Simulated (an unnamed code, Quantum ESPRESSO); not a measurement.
# Charging Fe(110), 5 layers, part 3 of 7

Aim: potential against charge for Fe(110), 5 layers facing a metal electrode, and the capacitance that follows.

Quantum ESPRESSO 7.5; plane-wave DFT, LDA, GBRV ultrasoft pseudopotentials; geometry by the unnamed code with PAW datasets.

So far. Step 3 (Self-consistent run: charge -0.0175 e): Inside the slab this potential holds the local part of the pseudopotentials, which can be repulsive at the nuclei; only its value in the vacuum has a meaning of its own. Step 3 (Self-consistent run: charge -0.0175 e): Gauss's law asks for a slope of 180.95 q/A = -0.544 eV/Å in the gap; the run gives -0.543.

### 4. Ground state: charge -0.0087 e

The charge is stepped; where the run before has converged, its density is the start.

Input file q1.in:

```
&control
  prefix = 'q1'
  outdir = './out'
  pseudo_dir = './pseudo'
  calculation = 'scf'
  tprnfor = .true.
/
&system
  ibrav = 0
  nat = 5
  ntyp = 1
  ecutwfc = 40
  ecutrho = 200
  occupations = 'smearing'
  smearing = 'mv'
  degauss = 0.02
  assume_isolated = 'esm'
  esm_bc = 'bc3'
  tot_charge = -0.0087
  nspin = 2
  starting_magnetization(1) = 0.42
/
&electrons
  conv_thr = 1e-08
  mixing_beta = 0.4
  electron_maxstep = 120
  mixing_mode = 'local-TF'
  startingpot = 'file'
/
ATOMIC_SPECIES
  Fe  55.8450  fe_lda_v1.5.uspp.F.UPF
CELL_PARAMETERS angstrom
  2.02939646200000 -1.43500000000000 0.00000000000000
  2.02939646200000 1.43500000000000 0.00000000000000
  0.00000000000000 0.00000000000000 23.11758584800000
ATOMIC_POSITIONS crystal
  Fe  0.000000000000 0.000000000000 -0.108563191484
  Fe  0.500000000000 0.500000000000 -0.020777361384
  Fe  0.000000000000 0.000000000000 0.067008468616
  Fe  0.500000000000 0.500000000000 0.153099458270
  Fe  0.000000000000 0.000000000000 0.238334527459
K_POINTS automatic
  12 12 1 0 0 0
```

Started as:

```sh
cp -r out/q0.save out/q1.save
OMP_NUM_THREADS=1 mpirun -n 8 pw.x -nk 8 -in q1.in > q1.out
```

The program printed:

```text
[banner, memory and clock lines left out]
Program PWSCF v.7.5 starts
[...]
Message from routine setup:
[...]
number of electrons       =        80.01
     number of Kohn-Sham states=           48
     kinetic-energy cutoff     =      40.0000  Ry
     charge density cutoff     =     200.0000  Ry
[...]
number of k points=    43  Marzari-Vanderbilt smearing, width (Ry)=  0.0200
[...]
Dense  grid:    43533 G-vectors     FFT dimensions: (  24,  24, 200)
[...]
The initial density is read from file :
[...]
negative rho (up, down):  4.308E-04 6.193E-04
     Starting wfcs are   65 randomized atomic wfcs
[...]
negative rho (up, down):  4.752E-04 6.101E-04
[...]
estimated scf accuracy    <       5.15707036 Ry
     total magnetization       =    12.20 Bohr mag/cell
     absolute magnetization    =    12.57 Bohr mag/cell
[...]
negative rho (up, down):  4.566E-04 5.917E-04
[...]
estimated scf accuracy    <       1.59512360 Ry
     total magnetization       =    11.61 Bohr mag/cell
     absolute magnetization    =    12.00 Bohr mag/cell
[...]
negative rho (up, down):  4.691E-04 6.063E-04
[...]
estimated scf accuracy    <       0.02404446 Ry
     total magnetization       =    11.96 Bohr mag/cell
     absolute magnetization    =    12.30 Bohr mag/cell
[...]
negative rho (up, down):  3.964E-04 5.527E-04
[...]
estimated scf accuracy    <       0.02708121 Ry
     total magnetization       =    12.09 Bohr mag/cell
     absolute magnetization    =    12.43 Bohr mag/cell
[...]
negative rho (up, down):  2.663E-04 4.335E-04
[...]
estimated scf accuracy    <       0.01679049 Ry
     total magnetization       =    12.07 Bohr mag/cell
     absolute magnetization    =    12.40 Bohr mag/cell
[...]
negative rho (up, down):  1.545E-04 3.115E-04
[...]
estimated scf accuracy    <       0.03406479 Ry
     total magnetization       =    12.07 Bohr mag/cell
     absolute magnetization    =    12.41 Bohr mag/cell
[...]
negative rho (up, down):  7.371E-05 1.971E-04
[...]
estimated scf accuracy    <       0.04023060 Ry
     total magnetization       =    12.03 Bohr mag/cell
     absolute magnetization    =    12.38 Bohr mag/cell
[...]
negative rho (up, down):  6.825E-05 1.904E-04
[...]
estimated scf accuracy    <       0.00096689 Ry
     total magnetization       =    12.03 Bohr mag/cell
     absolute magnetization    =    12.38 Bohr mag/cell
[...]
negative rho (up, down):  1.040E-04 2.473E-04
[...]
estimated scf accuracy    <       0.00339749 Ry
     total magnetization       =    12.03 Bohr mag/cell
     absolute magnetization    =    12.38 Bohr mag/cell
[...]
negative rho (up, down):  1.133E-04 2.618E-04
[...]
estimated scf accuracy    <       0.00369626 Ry
     total magnetization       =    12.04 Bohr mag/cell
     absolute magnetization    =    12.39 Bohr mag/cell
[...]
negative rho (up, down):  1.295E-04 2.869E-04
[...]
estimated scf accuracy    <       0.00207407 Ry
     total magnetization       =    12.04 Bohr mag/cell
     absolute magnetization    =    12.39 Bohr mag/cell
[...]
negative rho (up, down):  2.047E-04 3.859E-04
[...]
estimated scf accuracy    <       0.00007996 Ry
     total magnetization       =    12.06 Bohr mag/cell
     absolute magnetization    =    12.40 Bohr mag/cell
[...]
negative rho (up, down):  2.100E-04 3.944E-04
[...]
estimated scf accuracy    <       0.00192148 Ry
     total magnetization       =    12.08 Bohr mag/cell
     absolute magnetization    =    12.42 Bohr mag/cell
[...]
negative rho (up, down):  2.258E-04 4.151E-04
[...]
estimated scf accuracy    <       0.00203138 Ry
     total magnetization       =    12.07 Bohr mag/cell
     absolute magnetization    =    12.42 Bohr mag/cell
[...]
negative rho (up, down):  2.385E-04 4.307E-04
[...]
estimated scf accuracy    <       0.00083452 Ry
     total magnetization       =    12.07 Bohr mag/cell
     absolute magnetization    =    12.41 Bohr mag/cell
[...]
negative rho (up, down):  2.737E-04 4.722E-04
[...]
estimated scf accuracy    <       0.00066483 Ry
     total magnetization       =    12.07 Bohr mag/cell
     absolute magnetization    =    12.41 Bohr mag/cell
[...]
negative rho (up, down):  3.468E-04 5.529E-04
[...]
estimated scf accuracy    <       0.00026337 Ry
     total magnetization       =    12.06 Bohr mag/cell
     absolute magnetization    =    12.41 Bohr mag/cell
[...]
negative rho (up, down):  3.861E-04 5.917E-04
[...]
estimated scf accuracy    <       0.00003593 Ry
     total magnetization       =    12.06 Bohr mag/cell
     absolute magnetization    =    12.41 Bohr mag/cell
[...]
negative rho (up, down):  4.182E-04 6.240E-04
[...]
estimated scf accuracy    <       0.00000491 Ry
     total magnetization       =    12.06 Bohr mag/cell
     absolute magnetization    =    12.41 Bohr mag/cell
[...]
negative rho (up, down):  4.120E-04 6.179E-04
[...]
estimated scf accuracy    <       0.00000142 Ry
     total magnetization       =    12.06 Bohr mag/cell
     absolute magnetization    =    12.41 Bohr mag/cell
[...]
negative rho (up, down):  4.031E-04 6.093E-04
[...]
estimated scf accuracy    <       0.00000240 Ry
     total magnetization       =    12.06 Bohr mag/cell
     absolute magnetization    =    12.41 Bohr mag/cell
[...]
negative rho (up, down):  4.075E-04 6.143E-04
[...]
estimated scf accuracy    <       0.00000160 Ry
     total magnetization       =    12.06 Bohr mag/cell
     absolute magnetization    =    12.41 Bohr mag/cell
[...]
negative rho (up, down):  4.269E-04 6.332E-04
[...]
estimated scf accuracy    <       0.00000382 Ry
     total magnetization       =    12.06 Bohr mag/cell
     absolute magnetization    =    12.41 Bohr mag/cell
[...]
negative rho (up, down):  4.270E-04 6.334E-04
[...]
estimated scf accuracy    <       0.00000385 Ry
     total magnetization       =    12.06 Bohr mag/cell
     absolute magnetization    =    12.41 Bohr mag/cell
[...]
negative rho (up, down):  4.228E-04 6.292E-04
[...]
estimated scf accuracy    <       0.00000315 Ry
     total magnetization       =    12.06 Bohr mag/cell
     absolute magnetization    =    12.41 Bohr mag/cell
[...]
negative rho (up, down):  4.228E-04 6.293E-04
[...]
estimated scf accuracy    <       0.00000145 Ry
     total magnetization       =    12.06 Bohr mag/cell
     absolute magnetization    =    12.41 Bohr mag/cell
[...]
negative rho (up, down):  4.147E-04 6.212E-04
[...]
estimated scf accuracy    <       0.00000214 Ry
     total magnetization       =    12.06 Bohr mag/cell
     absolute magnetization    =    12.41 Bohr mag/cell
[...]
negative rho (up, down):  4.136E-04 6.198E-04
[...]
estimated scf accuracy    <       0.00000064 Ry
     total magnetization       =    12.06 Bohr mag/cell
     absolute magnetization    =    12.41 Bohr mag/cell
[...]
negative rho (up, down):  4.299E-04 6.358E-04
[...]
estimated scf accuracy    <       0.00000013 Ry
     total magnetization       =    12.06 Bohr mag/cell
     absolute magnetization    =    12.41 Bohr mag/cell
[...]
negative rho (up, down):  4.350E-04 6.408E-04
[...]
estimated scf accuracy    <       0.00000013 Ry
     total magnetization       =    12.06 Bohr mag/cell
     absolute magnetization    =    12.41 Bohr mag/cell
[...]
negative rho (up, down):  4.393E-04 6.450E-04
[...]
estimated scf accuracy    <       0.00000003 Ry
     total magnetization       =    12.06 Bohr mag/cell
     absolute magnetization    =    12.41 Bohr mag/cell
[...]
negative rho (up, down):  4.423E-04 6.478E-04
[...]
the Fermi energy is    -3.9043 ev
!    total energy              =   -1251.34683784 Ry
     estimated scf accuracy    <          7.6E-09 Ry
     smearing contrib. (-TS)   =       0.00518473 Ry
     internal energy E=F+TS    =   -1251.35202258 Ry
[...]
one-electron contribution = -123205.17768408 Ry
     hartree contribution      =   61585.95466941 Ry
     xc contribution           =    -143.93895103 Ry
     ewald contribution        =   60511.80994312 Ry
     total magnetization       =    12.06 Bohr mag/cell
     absolute magnetization    =    12.41 Bohr mag/cell
     convergence has been achieved in  32 iterations
     negative rho (up, down):  4.423E-04 6.478E-04
[...]
Total force =     0.043567     Total SCF correction =     0.000811
[...]
```

This step gave:

```
Fermi energy                                                   : -3.904 eV
absolute magnetization                                         : 12.41 μB
site moments                                                   : 2.591, 2.355, 2.234, 2.286, 2.547 μB
vacuum line at the lower end of the cell, over the Fermi level : 5.067 eV
slope of the potential above                                   : -0.2697 eV/Å
vacuum line at the upper end of the cell, over the Fermi level : 3.905 eV
```

The electrode's potential over the Fermi level goes from 2.773 to 3.905 eV, the far face's from 5.066 to 5.067 eV.

### 5. SCF with pw.x

q2.in, as its differences from the input of step 4:

```diff
@@ -1,3 +1,3 @@
 &control
-  prefix = 'q1'
+  prefix = 'q2'
   outdir = './out'
@@ -18,3 +18,3 @@
   esm_bc = 'bc3'
-  tot_charge = -0.0087
+  tot_charge = 0.0
   nspin = 2
```

Started as:

```sh
cp -r out/q1.save out/q2.save
OMP_NUM_THREADS=1 mpirun -n 8 pw.x -nk 8 -in q2.in > q2.out
```

The program printed:

```text
[banner, memory and clock lines left out]
Program PWSCF v.7.5 starts
[...]
Message from routine setup:
[...]
number of electrons       =        80.00
     number of Kohn-Sham states=           48
     kinetic-energy cutoff     =      40.0000  Ry
     charge density cutoff     =     200.0000  Ry
[...]
number of k points=    43  Marzari-Vanderbilt smearing, width (Ry)=  0.0200
[...]
Dense  grid:    43533 G-vectors     FFT dimensions: (  24,  24, 200)
[...]
The initial density is read from file :
[...]
negative rho (up, down):  4.423E-04 6.477E-04
     Starting wfcs are   65 randomized atomic wfcs
[...]
negative rho (up, down):  4.735E-04 6.168E-04
[...]
estimated scf accuracy    <       5.02428998 Ry
     total magnetization       =    12.21 Bohr mag/cell
     absolute magnetization    =    12.58 Bohr mag/cell
[...]
negative rho (up, down):  4.623E-04 6.051E-04
[...]
estimated scf accuracy    <       1.56653975 Ry
     total magnetization       =    11.62 Bohr mag/cell
     absolute magnetization    =    12.01 Bohr mag/cell
[...]
negative rho (up, down):  4.394E-04 5.839E-04
[...]
estimated scf accuracy    <       0.02490412 Ry
     total magnetization       =    11.97 Bohr mag/cell
     absolute magnetization    =    12.31 Bohr mag/cell
[...]
negative rho (up, down):  3.793E-04 5.420E-04
[...]
estimated scf accuracy    <       0.04264896 Ry
     total magnetization       =    12.10 Bohr mag/cell
     absolute magnetization    =    12.43 Bohr mag/cell
[...]
negative rho (up, down):  2.675E-04 4.396E-04
[...]
estimated scf accuracy    <       0.01809384 Ry
     total magnetization       =    12.07 Bohr mag/cell
     absolute magnetization    =    12.41 Bohr mag/cell
[...]
negative rho (up, down):  1.678E-04 3.330E-04
[...]
estimated scf accuracy    <       0.03143886 Ry
     total magnetization       =    12.08 Bohr mag/cell
     absolute magnetization    =    12.41 Bohr mag/cell
[...]
negative rho (up, down):  9.718E-05 2.380E-04
[...]
estimated scf accuracy    <       0.03940743 Ry
     total magnetization       =    12.04 Bohr mag/cell
     absolute magnetization    =    12.38 Bohr mag/cell
[...]
negative rho (up, down):  8.056E-05 2.137E-04
[...]
estimated scf accuracy    <       0.00471669 Ry
     total magnetization       =    12.04 Bohr mag/cell
     absolute magnetization    =    12.38 Bohr mag/cell
[...]
negative rho (up, down):  1.086E-04 2.607E-04
[...]
estimated scf accuracy    <       0.00224066 Ry
     total magnetization       =    12.04 Bohr mag/cell
     absolute magnetization    =    12.39 Bohr mag/cell
[...]
negative rho (up, down):  1.192E-04 2.766E-04
[...]
estimated scf accuracy    <       0.00289405 Ry
     total magnetization       =    12.05 Bohr mag/cell
     absolute magnetization    =    12.39 Bohr mag/cell
[...]
negative rho (up, down):  1.617E-04 3.379E-04
[...]
estimated scf accuracy    <       0.00157560 Ry
     total magnetization       =    12.05 Bohr mag/cell
     absolute magnetization    =    12.39 Bohr mag/cell
[...]
negative rho (up, down):  1.940E-04 3.844E-04
[...]
estimated scf accuracy    <       0.00179738 Ry
     total magnetization       =    12.07 Bohr mag/cell
     absolute magnetization    =    12.41 Bohr mag/cell
[...]
negative rho (up, down):  2.451E-04 4.501E-04
[...]
estimated scf accuracy    <       0.00123105 Ry
     total magnetization       =    12.07 Bohr mag/cell
     absolute magnetization    =    12.41 Bohr mag/cell
[...]
negative rho (up, down):  2.562E-04 4.642E-04
[...]
estimated scf accuracy    <       0.00096107 Ry
     total magnetization       =    12.07 Bohr mag/cell
     absolute magnetization    =    12.41 Bohr mag/cell
[...]
negative rho (up, down):  2.504E-04 4.570E-04
[...]
estimated scf accuracy    <       0.00082401 Ry
     total magnetization       =    12.07 Bohr mag/cell
     absolute magnetization    =    12.41 Bohr mag/cell
[...]
negative rho (up, down):  2.313E-04 4.360E-04
[...]
estimated scf accuracy    <       0.00088505 Ry
     total magnetization       =    12.07 Bohr mag/cell
     absolute magnetization    =    12.41 Bohr mag/cell
[...]
negative rho (up, down):  2.688E-04 4.801E-04
[...]
estimated scf accuracy    <       0.00001053 Ry
     total magnetization       =    12.06 Bohr mag/cell
     absolute magnetization    =    12.40 Bohr mag/cell
[...]
negative rho (up, down):  2.852E-04 4.992E-04
[...]
estimated scf accuracy    <       0.00001666 Ry
     total magnetization       =    12.07 Bohr mag/cell
     absolute magnetization    =    12.41 Bohr mag/cell
[...]
negative rho (up, down):  3.361E-04 5.551E-04
[...]
estimated scf accuracy    <       0.00000863 Ry
     total magnetization       =    12.07 Bohr mag/cell
     absolute magnetization    =    12.41 Bohr mag/cell
[...]
negative rho (up, down):  4.029E-04 6.247E-04
[...]
estimated scf accuracy    <       0.00001498 Ry
     total magnetization       =    12.07 Bohr mag/cell
     absolute magnetization    =    12.41 Bohr mag/cell
[...]
negative rho (up, down):  4.224E-04 6.437E-04
[...]
estimated scf accuracy    <       0.00002413 Ry
     total magnetization       =    12.07 Bohr mag/cell
     absolute magnetization    =    12.41 Bohr mag/cell
[...]
negative rho (up, down):  4.318E-04 6.531E-04
[...]
estimated scf accuracy    <       0.00001196 Ry
     total magnetization       =    12.07 Bohr mag/cell
     absolute magnetization    =    12.41 Bohr mag/cell
[...]
negative rho (up, down):  4.460E-04 6.670E-04
[...]
estimated scf accuracy    <       0.00001253 Ry
     total magnetization       =    12.07 Bohr mag/cell
     absolute magnetization    =    12.41 Bohr mag/cell
[...]
negative rho (up, down):  4.423E-04 6.629E-04
[...]
estimated scf accuracy    <       0.00001192 Ry
     total magnetization       =    12.07 Bohr mag/cell
     absolute magnetization    =    12.41 Bohr mag/cell
[...]
negative rho (up, down):  4.366E-04 6.571E-04
[...]
estimated scf accuracy    <       0.00000256 Ry
     total magnetization       =    12.07 Bohr mag/cell
     absolute magnetization    =    12.41 Bohr mag/cell
[...]
negative rho (up, down):  4.378E-04 6.574E-04
[...]
estimated scf accuracy    <       0.00000196 Ry
     total magnetization       =    12.07 Bohr mag/cell
     absolute magnetization    =    12.41 Bohr mag/cell
[...]
negative rho (up, down):  4.555E-04 6.748E-04
[...]
estimated scf accuracy    <       0.00000630 Ry
     total magnetization       =    12.07 Bohr mag/cell
     absolute magnetization    =    12.41 Bohr mag/cell
[...]
negative rho (up, down):  4.645E-04 6.834E-04
[...]
estimated scf accuracy    <       0.00000044 Ry
     total magnetization       =    12.07 Bohr mag/cell
     absolute magnetization    =    12.41 Bohr mag/cell
[...]
negative rho (up, down):  4.645E-04 6.834E-04
[...]
estimated scf accuracy    <       0.00000050 Ry
     total magnetization       =    12.07 Bohr mag/cell
     absolute magnetization    =    12.41 Bohr mag/cell
[...]
negative rho (up, down):  4.616E-04 6.806E-04
[...]
estimated scf accuracy    <       0.00000027 Ry
     total magnetization       =    12.07 Bohr mag/cell
     absolute magnetization    =    12.41 Bohr mag/cell
[...]
negative rho (up, down):  4.544E-04 6.733E-04
[...]
estimated scf accuracy    <       0.00000027 Ry
     total magnetization       =    12.07 Bohr mag/cell
     absolute magnetization    =    12.41 Bohr mag/cell
[...]
negative rho (up, down):  4.509E-04 6.699E-04
[...]
estimated scf accuracy    <       0.00000008 Ry
     total magnetization       =    12.07 Bohr mag/cell
     absolute magnetization    =    12.41 Bohr mag/cell
[...]
negative rho (up, down):  4.517E-04 6.707E-04
[...]
the Fermi energy is    -5.0444 ev
!    total energy              =   -1251.34385024 Ry
     estimated scf accuracy    <          9.9E-09 Ry
     smearing contrib. (-TS)   =       0.00516419 Ry
     internal energy E=F+TS    =   -1251.34901443 Ry
[...]
one-electron contribution = -123198.49768499 Ry
     hartree contribution      =   61579.27515754 Ry
     xc contribution           =    -143.93643010 Ry
     ewald contribution        =   60511.80994312 Ry
     total magnetization       =    12.07 Bohr mag/cell
     absolute magnetization    =    12.41 Bohr mag/cell
     convergence has been achieved in  33 iterations
     negative rho (up, down):  4.517E-04 6.707E-04
[...]
Total force =     0.043518     Total SCF correction =     0.001194
[...]
```

This step gave:

| Property | Result |
| --- | --- |
| Fermi energy | -5.044 eV |
| magnetization | 12.07 μB |
| site moments | 2.591, 2.355, 2.234, 2.286, 2.549 μB |
| vacuum line at the lower end of the cell, over the Fermi level | 5.071 eV |
| slope of the potential above | 1.96e-4 eV/Å |
| vacuum line at the upper end of the cell, over the Fermi level | 5.044 eV |

The run needed 33 iterations to bring the estimated error under 1e-08 Ry. The cell keeps a moment of 12.1 μB.

The electrode's potential over the Fermi level goes from 3.905 to 5.044 eV, the far face's from 5.067 to 5.071 eV.

(Part 3 of 7 ends here.)

[Logs are printed without paths, hosts, clocks, repeated set-up lines and the standing remarks that a program may print on its own settings, such as how far it seeks lower states.]

[Hosts, paths, dates, database ids (printed as entryN), source tags and the programs' standing remarks are cut or masked in the printed files.]

[Maps of the electrostatic potential energy from the unnamed code leave out the sawtooth potential of an applied field or a dipole correction, so their vacuum need not be flat; planar profiles and work functions include it.]
